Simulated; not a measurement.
# λ, α²F and ρ(T) of Pd-Zn-Pd stack of (111) layers

Aim: how strongly do electrons couple to phonons in Pd-Zn-Pd stack of (111) layers, and what resistivity does that give?

Main program and level: unnamed code; DFT PBEsol, scalar-relativistic, plane waves, PAW; PAW set soft_1.

## Step 1: Set-up

The cell holds 3 atoms: 2 Pd and 1 Zn. Its edges and angles: a = 2.776 Å, b = 2.776 Å, c = 15.533 Å, α = 90.0°, β = 90.0°, γ = 120.0°. Vacuum lies along c.

## Step 2: Rough relaxation

The start is far from rest, so a relaxation with loose thresholds does the first part.

Input file input.yaml:

```yaml
crystal:
  lattice:
    - [2.77596, 0.0, 0.0]
    - [-1.38798, 2.40405, 0.0]
    - [0.0, 0.0, 15.53312]
  atoms:
    - { symbol: Pd, position: [0.0, 0.0, 0.35408212] }
    - { symbol: Zn, position: [0.33333333, 0.66666667, 0.5] }
    - { symbol: Pd, position: [0.66666667, 0.33333333, 0.64591788] }
  periodic: [true, true, false]
kpoints:
  mp_grid: { grid: [9, 9, 1] }
hamiltonian:
  xc: pbesol
  pseudopotentials: { kind: paw, paw: { folder: soft_1 }, xc_functional: pbe }
scf:
  occupations: { method: gaussian, width: 0.1 }
output:
  forces: true
  stress: true
  eigenvalues: true
relax:
  adjacent_minimum: "off"
  f_tol: 0.05
  max_steps: 80
  cell: { stress_2d_tol: 0.02 }
```

Run with:

```bash
$ dft run input.yaml --threads 4 --pin off --max-ram 20480MiB --backend cpu --events-out ev --progress --plain --runs-dir out
```

Numbers of over 12 decimals in the logs are rounded to 6 here.

The program printed:

```text
Warning: crystal.periodic: the lattice vector that does not repeat stood 0.000° off the slab's normal, 15.533 Å along it as the deck builds it. The run solves the slab on a vector along the normal, 32.866 Å long, with every atom where it was (on the deck's vector they left 11.00 Å outside them, and the widest stretch free of ions among them is 2.27 Å). A fractional position that the run reports is one of the run's ce [...]
The last accepted step is kept in <dir> (removed where the run ends without a failure and the disk answers)
crystal.periodic: the lattice vector that does not repeat stood 0.000° off the slab's normal, 15.533 Å along it as the deck builds it. The run solves the slab on a vector along the normal, 32.866 Å long, with every atom where it was (on the deck's vector they left 11.00 Å outside them, and the widest stretch free of ions among them is 2.27 Å). A fractional position that the run reports is one of the run's cell, which [...]
Engine: dft, aarch64-unknown-linux-gnu
Pseudopotentials: kind: paw
Pseudopotential: Pd, paw, valence charge 18, recommended cutoff 420 eV (normal), soft_1/Pd.paw
Pseudopotential: Zn, paw, valence charge 12, recommended cutoff 420 eV (normal), soft_1/Zn.paw
Functional definition: PBEsol
  exchange = pbesol_x
  correlation = pbesol_c
Crystal: 3 atoms, lattice volume = 219.334 Å³
Basis set: ecut = 420 eV, 4333 PW (Γ), exchange–correlation on 40×40×450 points (8 copies of the dense FFT grid, shifted against one another)
Bands: 29, of which v1, the nominal top of the filled ones, is band 24 counted from 1 (23 counted from 0)
Symmetry: 12 space group operations
Space group: P-3m1 (ITA 164), of the structure as read, at distance tolerance 6.0e-5 Å
k-points: 12 of 81
Non-local potential: Pd, projectors of the file, l = 0: 2, l = 1: 2, l = 2: 2, l = 3: 1
Non-local potential: Zn, projectors of the file, l = 0: 2, l = 1: 2, l = 2: 3, l = 3: 1
PAW form: soft (Blöchl's): semilocal exchange-correlation on the pseudo side does not see the compensation charge
PAW frozen core: Pd, regenerated for the run's functional, and the local potential with it (the file was generated under x = pbe(κ = 0.804, μ = 0.219515), c = pbe(β = 0.066725))
PAW frozen core: Zn, regenerated for the run's functional, and the local potential with it (the file was generated under x = pbe(κ = 0.804, μ = 0.219515), c = pbe(β = 0.066725))
PAW one-centre angular grid: Pd, 590 points (default); XC on 64 Gauss nodes
PAW one-centre angular grid: Zn, 590 points (default); XC on 64 Gauss nodes
Initial density: superposition of atomic densities (neutral atoms: chi_scale 0, normalization atom)
Initial wavefunctions: pseudopotential atomic-orbital guess
Functional: x = pbesol(κ = 0.804, μ = 0.123457), c = pbesol(β = 0.046)
SCF iter   1: F=—  HF=-17096.694901 eV  |F-HF|=—  |Δ(HF+E_count)|=         —  Δρ=7.35e-2  dr2=1.51e1  ethr=3.10e-3  ⟨swp⟩=14.7  Hψ=2730  notcnv=0
preconditioner: auto → LDOS  [metal: Δε(μ)=0.035 eV  Ē_g=7.471 eV  σ=0.100 eV  W_gap=0.19  n_scr=22 (ndim 8)  ℏωp=14.2 eV  f_vac=0.749  D(μ)=2.36/eV (n_scr^D=14)  β→1.0]
SCF iter   2: F=—  HF=-17096.766022 eV  |F-HF|=—  |Δ(HF+E_count)|=   7.11e-2  Δρ=8.47e-2  dr2=1.33e1  ethr=3.10e-3  ⟨swp⟩=4.3  Hψ=1079  notcnv=0  defer=9
SCF iter   3: F=—  HF=-17093.850988 eV  |F-HF|=—  |Δ(HF+E_count)|=    2.92e0  Δρ=9.77e-3  dr2=1.44e-1  ethr=3.10e-3  ⟨swp⟩=3.1  Hψ=1007  notcnv=0  defer=8
SCF iter   4: F=—  HF=-17093.874900 eV  |F-HF|=—  |Δ(HF+E_count)|=   2.39e-2  Δρ=7.15e-3  dr2=8.36e-2  ethr=3.00e-4  ⟨swp⟩=3.6  Hψ=971  notcnv=0  defer=8
SCF iter   5: F=—  HF=-17093.856567 eV  |F-HF|=—  |Δ(HF+E_count)|=   1.83e-2  Δρ=1.35e-3  dr2=2.97e-3  ethr=1.74e-4  ⟨swp⟩=2.2  Hψ=644  notcnv=0  defer=8
SCF iter   6: F=—  HF=-17093.857184 eV  |F-HF|=—  |Δ(HF+E_count)|=   6.17e-4  Δρ=5.23e-4  dr2=9.35e-4  ethr=6.18e-6  ⟨swp⟩=3.2  Hψ=890  notcnv=0  defer=8
SCF iter   7: F=—  HF=-17093.857019 eV  |F-HF|=—  |Δ(HF+E_count)|=   1.65e-4  Δρ=9.77e-5  dr2=2.49e-5  ethr=1.95e-6  ⟨swp⟩=2.8  Hψ=704  notcnv=0  defer=8
SCF iter   8: F=—  HF=-17093.857009 eV  |F-HF|=—  |Δ(HF+E_count)|=   1.08e-5  Δρ=2.70e-5  dr2=1.57e-6  ethr=5.19e-8  ⟨swp⟩=3.4  Hψ=825  notcnv=0  defer=8
SCF iter   9: F=—  HF=-17093.857013 eV  |F-HF|=—  |Δ(HF+E_count)|=   4.12e-6  Δρ=9.47e-6  dr2=1.65e-7  ethr=3.27e-9  ⟨swp⟩=3.2  Hψ=715  notcnv=0  defer=8
SCF iter  10: F=-17093.857013 eV  HF=-17093.857013 eV  |F-HF|=7.53e-9  |Δ(HF+E_count)|=   2.54e-7  Δρ=1.37e-6  dr2=4.30e-9  ethr=2.08e-10  ⟨swp⟩=18.2  Hψ=2484  notcnv=0
SCF 1 converged in 10 iterations: F = -17093.857013 eV  dr2 = 4.30e-9
  greatest PAW one-centre occupation: 0.999 electrons in one spin orbital (limit 2), on the Pd atom at site 2 (counted from 0), in its partial waves of l = 0
relax step   1: F+E_penalty+E_count = -17093.85701303 eV  Δ(F+E_penalty+E_count) = +0.000e0 eV  max|allowed force component| = 1.249e0 eV/Å  Δτ_max = 0.0000 Å  P = -8.726 N/m  Ω = 219.334 Å³  fix = [c, alpha, beta]  reactions: c +0.000 N/m  (10 SCF iters, dr2 threshold 1.00e-7 eV, accepted)
Crystal: 3 atoms, lattice volume = 212.716 Å³
Basis set: ecut = 420 eV, 4171 PW (Γ), exchange–correlation on 40×40×450 points (8 copies of the dense FFT grid, shifted against one another)
Initial density: handed on by an earlier stage of this run
Initial wavefunctions: those handed on with the density
iter 1 solved again at ethr=1.04e-3 eV; its pass at ethr=3.10e-3 eV (dr2=4.98e-1 eV) is discarded
SCF iter   1: F=—  HF=-17094.404447 eV  |F-HF|=—  |Δ(HF+E_count)|=         —  Δρ=1.57e-2  dr2=5.09e-1  ethr=1.04e-3  ⟨swp⟩=1.7  Hψ=2684  notcnv=0
preconditioner: auto → LDOS  [insulator: Δε(μ)=0.215 eV  Ē_g=8.468 eV  σ=0.100 eV  W_gap=0.53  n_scr=22 (ndim 8)  ℏωp=14.4 eV  f_vac=0.755  D(μ)=2.06/eV (n_scr^D=12)  ε∞_Penn≈3.9  β→1.0]
SCF iter   2: F=—  HF=-17094.781030 eV  |F-HF|=—  |Δ(HF+E_count)|=   3.77e-1  Δρ=2.36e-2  dr2=2.26e0  ethr=1.04e-3  ⟨swp⟩=5.3  Hψ=1157  notcnv=0  defer=1  recentre
SCF iter   3: F=—  HF=-17094.287431 eV  |F-HF|=—  |Δ(HF+E_count)|=   4.94e-1  Δρ=5.69e-3  dr2=5.90e-2  ethr=1.04e-3  ⟨swp⟩=4.2  Hψ=1032  notcnv=0  defer=8
SCF iter   4: F=—  HF=-17094.276955 eV  |F-HF|=—  |Δ(HF+E_count)|=   1.05e-2  Δρ=1.91e-3  dr2=1.12e-2  ethr=1.23e-4  ⟨swp⟩=3.2  Hψ=742  notcnv=0  defer=8
SCF iter   5: F=—  HF=-17094.275340 eV  |F-HF|=—  |Δ(HF+E_count)|=   1.62e-3  Δρ=5.54e-4  dr2=1.14e-3  ethr=2.33e-5  ⟨swp⟩=2.9  Hψ=743  notcnv=0  defer=8
SCF iter   6: F=—  HF=-17094.275216 eV  |F-HF|=—  |Δ(HF+E_count)|=   1.24e-4  Δρ=2.18e-4  dr2=9.69e-5  ethr=2.38e-6  ⟨swp⟩=3.5  Hψ=726  notcnv=0  defer=8
[...]
SCF iter  11: F=-17094.288694 eV  HF=-17094.288694 eV  |F-HF|=1.00e-9  |Δ(HF+E_count)|=   6.46e-9  Δρ=2.83e-7  dr2=1.92e-10  ethr=4.17e-12  ⟨swp⟩=3.7  Hψ=1207  notcnv=0
SCF 3 converged in 11 iterations: F = -17094.288694 eV  dr2 = 1.92e-10
relax step   3: F+E_penalty+E_count = -17094.28869371 eV  Δ(F+E_penalty+E_count) = -1.350e-2 eV  max|allowed force component| = 3.109e-1 eV/Å  Δτ_max = 0.1006 Å  P = +1.870 N/m  Ω = 212.210 Å³  energy of the carried Pulay correction = +6.227e-4 eV  fix = [c, alpha, beta]  reactions: c +0.000 N/m  (11 SCF iters, dr2 threshold 3.00e-7 eV, accepted)
[...]
relax step   4: F+E_penalty+E_count = -17094.30127281 eV  Δ(F+E_penalty+E_count) = -1.258e-2 eV  max|allowed force component| = 8.210e-3 eV/Å  Δτ_max = 0.0389 Å  P = +0.156 N/m  Ω = 212.820 Å³  energy of the carried Pulay correction = +5.686e-4 eV  fix = [c, alpha, beta]  reactions: c +0.000 N/m  (8 SCF iters, dr2 threshold 3.00e-7 eV, accepted)
[...]
relax step   5: F+E_penalty+E_count = -17094.30131689 eV  Δ(F+E_penalty+E_count) = -4.408e-5 eV  max|allowed force component| = 2.290e-3 eV/Å  Δτ_max = 0.0016 Å  P = +0.109 N/m  Ω = 212.988 Å³  energy of the carried Pulay correction = +5.537e-4 eV  fix = [c, alpha, beta]  reactions: c +0.000 N/m  (7 SCF iters, dr2 threshold 2.90e-8 eV, accepted)
[...]
relax step   6: F+E_penalty+E_count = -17094.30132566 eV  Δ(F+E_penalty+E_count) = -8.764e-6 eV  max|allowed force component| = 3.754e-6 eV/Å  Δτ_max = 0.0014 Å  P = +0.009 N/m  Ω = 213.236 Å³  energy of the carried Pulay correction = +5.317e-4 eV  fix = [c, alpha, beta]  reactions: c +0.000 N/m  (7 SCF iters, dr2 threshold 1.40e-8 eV, accepted)
[...]
relax step   7: F+E_penalty+E_count = -17094.30070792 eV  Δ(F+E_penalty+E_count) = +6.177e-4 eV  max|allowed force component| = 3.550e-5 eV/Å  Δτ_max = 0.0000 Å  P = +0.021 N/m  Ω = 213.236 Å³  fix = [c, alpha, beta]  reactions: c +0.000 N/m  stress off target by 2.07e-2 N/m on what of the cell is left free  SCF on the basis re-selected at this cell (its energy is not comparable with the rows above)  (10 SCF iters)
[...]
relax step   8: F+E_penalty+E_count = -17094.30070441 eV  Δ(F+E_penalty+E_count) = +3.515e-6 eV  max|allowed force component| = 1.741e-5 eV/Å  Δτ_max = 0.0002 Å  P = +0.000 N/m  Ω = 213.283 Å³  energy of the carried Pulay correction = -4.420e-6 eV  fix = [c, alpha, beta]  reactions: c +0.000 N/m  (6 SCF iters, dr2 threshold 5.08e-10 eV, accepted)
iter 1 solved again at ethr=1.15e-6 eV; its pass at ethr=3.10e-3 eV (dr2=5.52e-4 eV) is discarded
SCF iter   1: F=—  HF=-17094.300712 eV  |F-HF|=—  |Δ(HF+E_count)|=         —  Δρ=2.58e-6  dr2=3.69e-8  ethr=1.15e-6  ⟨swp⟩=5.3  Hψ=4353  notcnv=0
eigensolver tolerance schedule: the retry pair's looser diagonalisation over-reported the residual by 14958.77 of it (diagonalisation noise at an unbounded share of the residual, at the tolerance the schedule requests for it); recorded, not acted on — ethr = c·dr2/N_el stays at c = 1.0e-1
SCF iter   2: F=—  HF=-17094.300704 eV  |F-HF|=—  |Δ(HF+E_count)|=   7.26e-6  Δρ=6.37e-6  dr2=2.46e-7  ethr=7.69e-11  ⟨swp⟩=6.9  Hψ=1670  notcnv=0
SCF iter   3: F=—  HF=-17094.300704 eV  |F-HF|=—  |Δ(HF+E_count)|=   3.11e-8  Δρ=1.36e-6  dr2=1.59e-8  ethr=7.69e-11  ⟨swp⟩=3.1  Hψ=718  notcnv=0
SCF iter   4: F=—  HF=-17094.300704 eV  |F-HF|=—  |Δ(HF+E_count)|=  6.55e-11  Δρ=1.21e-6  dr2=7.08e-9  ethr=3.32e-11  ⟨swp⟩=1.5  Hψ=445  notcnv=0
SCF iter   5: F=—  HF=-17094.300704 eV  |F-HF|=—  |Δ(HF+E_count)|=  9.53e-10  Δρ=7.51e-7  dr2=3.84e-9  ethr=1.47e-11  ⟨swp⟩=1.6  Hψ=419  notcnv=0
SCF iter   6: F=—  HF=-17094.300704 eV  |F-HF|=—  |Δ(HF+E_count)|=  1.96e-10  Δρ=7.05e-7  dr2=2.04e-9  ethr=7.99e-12  ⟨swp⟩=2.9  Hψ=681  notcnv=0
SCF iter   7: F=—  HF=-17094.300704 eV  |F-HF|=—  |Δ(HF+E_count)|=  2.40e-10  Δρ=3.46e-7  dr2=8.86e-10  ethr=4.25e-12  ⟨swp⟩=2.5  Hψ=489  notcnv=0
SCF iter   8: F=—  HF=-17094.300704 eV  |F-HF|=—  |Δ(HF+E_count)|=  5.09e-11  Δρ=2.79e-7  dr2=4.64e-10  ethr=1.85e-12  ⟨swp⟩=1.2  Hψ=368  notcnv=0
SCF iter   9: F=—  HF=-17094.300704 eV  |F-HF|=—  |Δ(HF+E_count)|=  9.46e-11  Δρ=9.30e-8  dr2=2.00e-11  ethr=1.00e-12  ⟨swp⟩=2.2  Hψ=514  notcnv=0
SCF iter  10: F=—  HF=-17094.300704 eV  |F-HF|=—  |Δ(HF+E_count)|=    0.00e0  Δρ=3.23e-8  dr2=5.25e-12  ethr=1.00e-12  ⟨swp⟩=1.8  Hψ=442  notcnv=0
SCF iter  11: F=-17094.300704 eV  HF=-17094.300704 eV  |F-HF|=4.37e-11  |Δ(HF+E_count)|=  9.82e-11  Δρ=2.84e-8  dr2=8.08e-13  ethr=1.00e-12  ⟨swp⟩=12.2  Hψ=2424  notcnv=0
SCF 9 converged in 11 iterations: F = -17094.300704 eV  dr2 = 8.08e-13
relax step   9: F+E_penalty+E_count = -17094.30070441 eV  Δ(F+E_penalty+E_count) = +6.912e-11 eV  max|allowed force component| = 2.101e-5 eV/Å  Δτ_max = 0.0000 Å  P = +0.000 N/m  Ω = 213.283 Å³  fix = [c, alpha, beta]  reactions: c +0.000 N/m  stress off target by 2.88e-4 N/m on what of the cell is left free  SCF on the basis re-selected at this cell (its energy is not comparable with the rows above)  (11 SCF iters)
basis re-selected at this cell: Δ(F+E_penalty+E_count) = +6.912e-11 eV, ΔP = +0.000 N/m vs the last step (what re-selecting the basis moved, of the pressure what is left beyond the Pulay correction that the steps carried, after the strain that the cell walked since its last selection, with what the two solves' SCF thresholds leave and, on support functions, any second-order correction that the steps lacked; it is no  [...]
SCF converged after 11 iterations
Free energy (F): -17094.300704 eV
Harris-Foulkes:  -17094.300704 eV  (|F-HF|=4.37e-11)
Internal energy: -17094.290405 eV  (E = F + TS)
E sigma→0 (E₀):  -17094.295554 eV
Entropy (-TS):   -0.010300 eV (-3.433 meV/atom)
Fermi energy:    -4.954717 eV
--- Per-component energies (eV) ---
  E_band       = -1304.667004
  E_kinetic    = 1048.458013
  E_local      = -203659.489973  (includes V_loc(G=0)·N_el)
  E_nonlocal   = 1564.355434
  E_hartree    = 100708.123885
  E_xc         = -353.789944
  E_vxc        = -401.640861  (∫ρ·V_xc dr)
  E_paw        = -9350.045425  (= ΣΔE_a)
  E_vpaw       = -1272.597635  (= ΣTr[D̂ρ^β])
  E_aug_tail   = 0.000182  (compensation charges beyond the density's cutoff)
  E_ewald      = 92946.695016
  E_core_change = 1.402406  (= ΣΔE_core)
  E_smearing   = -0.010300  (= −TS)
  E_closure    = 0.000000  (closes the sum)
  Σ components = -17094.300704   (vs F -17094.300704, Δ=0.00e0)
--- Forces (eV/Å), atoms counted from 1 ---
  atom   1  Pd     0.00000000     0.00000000    -0.00002101
  atom   2  Zn     0.00000000     0.00000000     0.00000000
  atom   3  Pd    -0.00000000    -0.00000000     0.00002101
  max |Σ_I F_I| component: 2.31e-18 eV/Å
--- 2D stress c σ (N/m, compression-positive) ---
        0.000288       0.000000       0.000000
        0.000000       0.000288      -0.000000
        0.000000      -0.000000       0.000000
  P = ½ c Tr σ = 0.0003 N/m
--- Band table (eV; the first three rows and the last of 12) ---
  k-point 0: bands = [... 20 lower, -7.5497, -6.0406, -6.0406, -5.9273, -5.9273, -5.6875, -4.1632, -0.1548, ... 1 higher]
  k-point 1: bands = [... 20 lower, -7.2953, -6.6683, -6.5574, -6.1031, -5.9841, -4.9343, -3.2439, 0.1580, ... 1 higher]
  k-point 2: bands = [... 20 lower, -6.8975, -6.6747, -6.5997, -6.2633, -6.1133, -3.8814, -1.6122, 1.0857, ... 1 higher]
  k-point 11: bands = [... 20 lower, -7.6208, -6.7046, -6.7046, -2.1583, -2.1583, -1.4214, 1.5279, 2.6692, ... 1 higher]
--- Relaxed structure (7 steps of the walk, 7 accepted, 2 SCFs on fresh bases) ---
  F+E_penalty+E_count = -17094.30070441 eV   max|allowed force component| = 2.101e-5 eV/Å   (the final SCF, on the basis selected at the relaxed cell)
  cell:  # Å, volume = 213.2825 Å³
    - [2.737394, 0.0, 0]
    - [-1.368697, 2.370653, 0]
    - [0, 0, 32.866240]
  atoms:
    - { symbol: Pd, position: [0, 0, 0.175260] }
    - { symbol: Zn, position: [0.333333, 0.666667, 0.236308] }
    - { symbol: Pd, position: [0.666667, 0.333333, 0.297356] }
```

The job ended after 18 s (4 threads of Arm Neoverse V1, shared host; peak memory 0.56 GiB; 66 s of CPU time).

Step by step:

| step | energy less that of the first step (eV) | largest force component (eV/Å) | volume (Å³) |
| --- | --- | --- | --- |
| 1 | 0.0000 | 1.2489 | 219.33 |
| 2 | -0.4182 | 0.4018 | 212.72 |
| 3 | -0.4317 | 0.3109 | 212.21 |
| 4 | -0.4443 | 0.0082 | 212.82 |
| 5 | -0.4443 | 0.0023 | 212.99 |
| 6 | -0.4443 | 0.0000 | 213.24 |
| 7* | -0.4437 | 0.0000 | 213.24 |
| 8 | -0.4437 | 0.0000 | 213.28 |
| 9* | -0.4437 | 0.0000 | 213.28 |

Relaxation steps marked * repeat the geometry before them on a plane-wave basis chosen anew for their cell, so energy and pressure can jump there.

Forces are held to the 12 operations that the run works with; a distortion that breaks them can't arise in this run.

| cell as run | before | after | change |
| --- | --- | --- | --- |
| a (Å) | 2.776 | 2.737 | -1.4 % |
| b (Å) | 2.776 | 2.737 | -1.4 % |

The atoms that moved most (Å, along periodic axes as changes of fractional coordinates times the final cell, across vacuum about the mean position):

| atom | dx | dy | dz | length |
| --- | --- | --- | --- | --- |
| Pd1 | 0.000 | 0.000 | 0.260 | 0.260 |
| Pd3 | 0.000 | 0.000 | -0.260 | 0.260 |

Final coordinates:

```xyz
3
Lattice="2.7374 0.0000 0.0000 -1.3687 2.3707 0.0000 0.0000 0.0000 32.8662" Properties=species:S:1:pos:R:3
Pd    0.0000    0.0000    5.7601
Zn    0.0000    1.5804    7.7666
Pd    1.3687    0.7902    9.7730
```

This step gave:

| Item | Value |
| --- | --- |
| metallic on mesh | yes |
| gap on the k-mesh | 0 eV |

The relaxation ends with a largest force component of 2.1e-5 eV/Å.

[end of part 1 of 4]

[Logs are printed without paths, hosts, clocks, repeated set-up lines and the standing remarks that a program may print on its own settings, such as how far it seeks lower states.]

[Hosts, paths, dates, database ids (printed as entryN), source tags and the programs' standing remarks are cut or masked in the printed files.]
